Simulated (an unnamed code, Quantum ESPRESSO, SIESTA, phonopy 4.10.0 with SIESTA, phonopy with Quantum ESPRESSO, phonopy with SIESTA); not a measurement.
# NaBe3 (Fm-3m): what a setting does to phonons from forces, part 3 of 3

Which setting is enough for the force constants of NaBe3 (Fm-3m)?

Quantum ESPRESSO 7.5; DFT PBEsol, plane waves, GBRV ultrasoft pseudopotentials (first level; the others are named where they enter).

So far, highest optical zone-centre mode (no LO-TO term) (cm⁻¹): step 5 (from forces to phonons, Quantum ESPRESSO PBEsol (own cell)) 434; step 10 (force constants by phonopy, shift 0.001 Å) 472; step 13 (force constants by phonopy, shift 0.005 Å) 459; step 16 (force constants by phonopy, shift 0.05 Å) 454; step 19 (from forces to phonons, shift 0.1 Å) 456.

The structure was built from a prototype and need not be the compound's stable phase.

## Step 21: Displaced cells, shift 0.2 Å

Level of this step: DFT PBEsol, numerical atomic orbitals (DZP), PseudoDojo norm-conserving pseudopotentials converted to PSML (SIESTA).

forces.py reads:

```python
import os
import numpy as np
from ase.io import read, write
from ase.units import Rydberg
from ase.calculators.siesta import Siesta
from ase.calculators.siesta.parameters import Species
from glob import glob

def calculator(label):
    return Siesta(label='siesta', directory=label, command='mpirun -n 2 siesta < PREFIX.fdf > PREFIX.out', xc='PBEsol', basis_set='DZP',
                  energy_shift=0.02 * Rydberg, mesh_cutoff=800 * Rydberg, spin='non-polarized', pseudo_path=os.path.abspath('pseudo'), symlink_pseudos=True,
                  species=[Species(symbol=e, basis_set='DZP', pseudopotential=e + '.psml') for e in ['Na', 'Be']],
                  fdf_arguments={'kgrid.MonkhorstPack': ['12 0 0 0.0', '0 12 0 0.0', '0 0 12 0.0'], 'SCF.DM.Tolerance': 1e-6, 'MaxSCFIterations': 200, 'SCF.MustConverge': True,
                                 'ElectronicTemperature': '0.1 eV', 'SCF.Mixer.Weight': 0.2, 'SCF.Mixer.History': 8, 'Diag.ParallelOverK': True, 'PAO.Polarization.NonPerturbative': True,
                                 'Grid.CellSampling': ['0.5 0.5 0.0', '0.5 0.0 0.5', '0.0 0.5 0.5']})

forces = []
for name in sorted(glob('POSCAR-*')):
    atoms = read(name, format='vasp')
    atoms.calc = calculator(name.replace('POSCAR', 'disp'))
    forces.append(atoms.get_forces())
    print(name, 'energy', round(atoms.get_potential_energy(), 6), 'eV  largest force', round(float(abs(forces[-1]).max()), 5), 'eV/A', flush=True)
np.save('forces.npy', np.array(forces))
```

POSCAR reads:

```
Na Be
 1.0000000000000000
    -2.8686786000000004    0.0000000000000000    2.8686786000000004
     0.0000000000000000    2.8686786000000004    2.8686786000000000
    -2.8686786000000004    2.8686786000000004    0.0000000000000000
 Na  Be 
   1   3
Direct
 -0.0000000000000000  0.0000000000000000 -0.0000000000000000
  0.4999999999999999  0.4999999999999999  0.5000000000000001
  0.7500000000000000  0.7500000000000000  0.7500000000000000
  0.2500000000000000  0.2500000000000000  0.2500000000000001
```

displace.py reads:

```python
import phonopy
from phonopy.interface.calculator import read_crystal_structure, write_supercells_with_displacements

cell, info = read_crystal_structure('POSCAR', interface_mode='vasp')
ph = phonopy.Phonopy(cell, supercell_matrix=[1, 1, 1], primitive_matrix='P')
ph.generate_displacements(distance=0.2)
write_supercells_with_displacements('vasp', ph.supercell, ph.supercells_with_displacements)
ph.save('phonopy_disp.yaml')
print(len(ph.supercells_with_displacements), 'displaced supercells of', len(ph.supercell), 'atoms')
```

Run with:

```
> python displace.py
> python forces.py
```

The program printed:

```text
POSCAR-001 energy -2368.223441 eV  largest force 1.14098 eV/A
POSCAR-002 energy -2368.305603 eV  largest force 0.57815 eV/A
POSCAR-003 energy -2368.333722 eV  largest force 0.45243 eV/A
```

The largest force components lie between 0.45 and 1.1 eV/Å.

## Step 22: Force constants by phonopy, shift 0.2 Å

phonons.py reads:

```python
import numpy as np
import phonopy

ph = phonopy.load('phonopy_disp.yaml', produce_fc=False, is_nac=False)
f = np.load('forces.npy')
ph.forces = f - f.mean(axis=1, keepdims=True)
ph.produce_force_constants()
ph.symmetrize_force_constants()
ph.run_qpoints([[0, 0, 0]])
print('THz', np.round(ph.qpoints.frequencies[0], 3))
ph.set_irreps([0, 0, 0], degeneracy_tolerance=0.05)
ph.show_irreps()
```

Run with:

```
> python phonons.py
```

The program printed:

```text
THz [ 0.     0.     0.     5.025  5.025  5.025 11.374 11.374 11.374 13.692
 13.692 13.692]

-------------------------------
  Irreducible representations
-------------------------------
q-point: [0. 0. 0.]
Point group: m-3m
Point group at q-point: m-3m

Original rotation matrices:

     1         2         3         4         5         6
 --------  --------  --------  --------  --------  --------
  1  0  0  -1  0  0   1  1  1  -1 -1 -1   0  1  0   0 -1  0
  0  1  0   0 -1  0   0  0 -1   0  0  1   1  0  0  -1  0  0
  0  0  1   0  0 -1  -1  0  0   1  0  0  -1 -1 -1   1  1  1

     7         8         9        10        11        12
 --------  --------  --------  --------  --------  --------
[...]
13        14        15        16        17        18
 --------  --------  --------  --------  --------  --------
[...]
37        38        39        40        41        42
[...]
43        44        45        46        47        48
[...]
Transformation matrix:

-0.500  0.000 -0.500
 0.000  0.500  0.500
 0.500  0.500  0.000
[...]
C4^2       sgh       C2        sgd       C3        S6
[...]
C2        sgd       C3        S6        C4        S4
[...]
C3        S6        C2        sgd       C3        S6
[...]
C4        S4        C3        S6        C4        S4
[...]
C3        S6        C2        sgd       C3        S6
 --------  --------  --------  --------  --------  --------
[...]
C2        sgd       C3        S6        C4        S4
 --------  --------  --------  --------  --------  --------
[...]
0  0 -1   0  0  1   0  0 -1   0  0  1   0  0 -1   0  0  1
  0 -1  0   0  1  0  -1  0  0   1  0  0   0  1  0   0 -1  0

Character table:

  1 (  -0.000): T1u
    ( 3,   0.0) ( 3, 180.0) ( 1,   0.0) ( 1, 180.0) ( 1, 180.0) ( 1,   0.0)
    ( 1,   0.0) ( 1, 180.0) ( 1, 180.0) ( 1,   0.0) ( 1, 180.0) ( 1,   0.0)
    ( 1, 180.0) ( 1,   0.0) ( 1, 180.0) ( 1,   0.0) ( 0,   0.0) ( 0,   0.0)
[...]
4 (   5.025): T2g
[...]
7 (  11.374): T1u
[...]
10 (  13.692): T1u
[...]
( 0,   0.0) ( 0,   0.0) ( 1, 180.0) ( 1,   0.0) ( 0,   0.0) ( 0,   0.0)
    ( 1, 180.0) ( 1,   0.0) ( 0,   0.0) ( 0,   0.0) ( 1,   0.0) ( 1, 180.0)
```

The highest optical mode goes from 434 cm⁻¹ in the first run to 457 cm⁻¹ in the same cell.

## Step 23: The two compared: Quantum ESPRESSO PBEsol GBRV ultrasoft 45 (own cell) and SIESTA PBEsol DZP, shift 0.2 A

Numbers from this step:

```yaml
root_mean_square_difference: 26.25 cm⁻¹
largest_difference: 31.64 cm⁻¹
```

Optical modes, paired by symmetry label. Frequencies side by side, by row:

| q (reciprocal lattice) | mode | Quantum ESPRESSO PBEsol GBRV ultrasoft 45 (own cell) (cm⁻¹) | SIESTA PBEsol DZP, shift 0.2 A (cm⁻¹) |
| --- | --- | --- | --- |
| 0 0 0 | 4 | 191 | 167.6 |
| 0 0 0 | 5 | 191 | 167.6 |
| 0 0 0 | 6 | 191 | 167.6 |
| 0 0 0 | 7 | 347.8 | 379.4 |
| 0 0 0 | 8 | 347.8 | 379.4 |
| 0 0 0 | 9 | 347.8 | 379.4 |
| 0 0 0 | 10 | 434 | 456.7 |
| 0 0 0 | 11 | 434 | 456.7 |
| 0 0 0 | 12 | 434 | 456.7 |

The largest difference on the solved modes is 31.6 cm⁻¹, 7.3 % of the first level's highest frequency, on a mode that goes from 348 to 379 cm⁻¹.

## Step 24: The ladder

Results are set side by side.

Optical modes at the zone centre, no LO-TO term. Levels:

| level | volume (Å³/atom) | highest (cm⁻¹) | median (cm⁻¹) | lowest optical (cm⁻¹) | imaginary modes |
| --- | --- | --- | --- | --- | --- |
| Quantum ESPRESSO PBEsol GBRV ultrasoft 45 (own cell) | 11.8 | 434 | 347.8 | 191 | 0 |
| SIESTA PBEsol DZP, shift 0.02 A | 11.8 | 455.9 | 375.5 | 149.6 | 0 |
| SIESTA PBEsol DZP, shift 0.001 A | 11.8 | 471.9 | 396.5 | 201 | 0 |
| SIESTA PBEsol DZP, shift 0.005 A | 11.8 | 458.8 | 378.9 | 160.3 | 0 |
| SIESTA PBEsol DZP, shift 0.05 A | 11.8 | 454.2 | 374.5 | 152 | 0 |
| SIESTA PBEsol DZP, shift 0.1 A | 11.8 | 455.7 | 376 | 155.8 | 0 |
| SIESTA PBEsol DZP, shift 0.2 A | 11.8 | 456.7 | 379.4 | 167.6 | 0 |

The highest mode spans 434.0 to 471.9 cm⁻¹ over the rows.

## Step 25: Results

```
space group after relaxation                                                          : Fm-3m
highest and lowest optical mode, Quantum ESPRESSO PBEsol GBRV ultrasoft 45 (own cell) : 434 and 191 cm⁻¹
highest and lowest optical mode, SIESTA PBEsol DZP, shift 0.02 A                      : 456 and 150 cm⁻¹
highest and lowest optical mode, SIESTA PBEsol DZP, shift 0.001 A                     : 472 and 201 cm⁻¹
highest and lowest optical mode, SIESTA PBEsol DZP, shift 0.005 A                     : 459 and 160 cm⁻¹
highest and lowest optical mode, SIESTA PBEsol DZP, shift 0.05 A                      : 454 and 152 cm⁻¹
highest and lowest optical mode, SIESTA PBEsol DZP, shift 0.1 A                       : 456 and 156 cm⁻¹
highest and lowest optical mode, SIESTA PBEsol DZP, shift 0.2 A                       : 457 and 168 cm⁻¹
highest optical zone-centre mode (no LO-TO term) (first level)                        : 434.0 cm⁻¹
```

Beside shift 0.02 A, shift 0.05 A holds all modes within the tolerance of 4 cm⁻¹, while shift 0.001 A moves one by 51.5 cm⁻¹. Against the plane-wave reference shift 0.02 A misses by 7.3 % of its highest frequency (root mean square), an offset that the series doesn't resolve (program, basis, potentials). With Quantum ESPRESSO PBEsol the optical modes of NaBe3 at the zone centre run from 191 to 434 cm⁻¹, so it is stable at Γ. No row of the table has an imaginary mode at the zone centre; other wavevectors were not solved. All members share one cell. Only the limit of small shifts gives harmonic frequencies; anharmonic terms grow as the square of the shift, soonest in soft modes. Linewidths and thermal expansion are left out. In a metal the frequencies hang on the k mesh and the smearing, most of all near Kohn anomalies. The runs are without spin polarisation, although the cell has an odd electron count or an open d or f shell, so a magnetic state was not tested. The unnamed code's run uses PAW files made for PBE under another functional. The structure is a hypothetical one, built on a prototype. The electrons are smeared by 0.1 eV in the forces, which acts like an electron temperature; in a metal or semimetal, modes can move by several per cent with it and with the k mesh.

[Host names and launcher messages were left out of these logs when they were recorded.]

[Logs are printed without paths, hosts, clocks, repeated set-up lines and the standing remarks that a program may print on its own settings, such as how far it seeks lower states.]

[Hosts, paths, dates, database ids (printed as entryN), source tags and the programs' standing remarks are cut or masked in the printed files.]
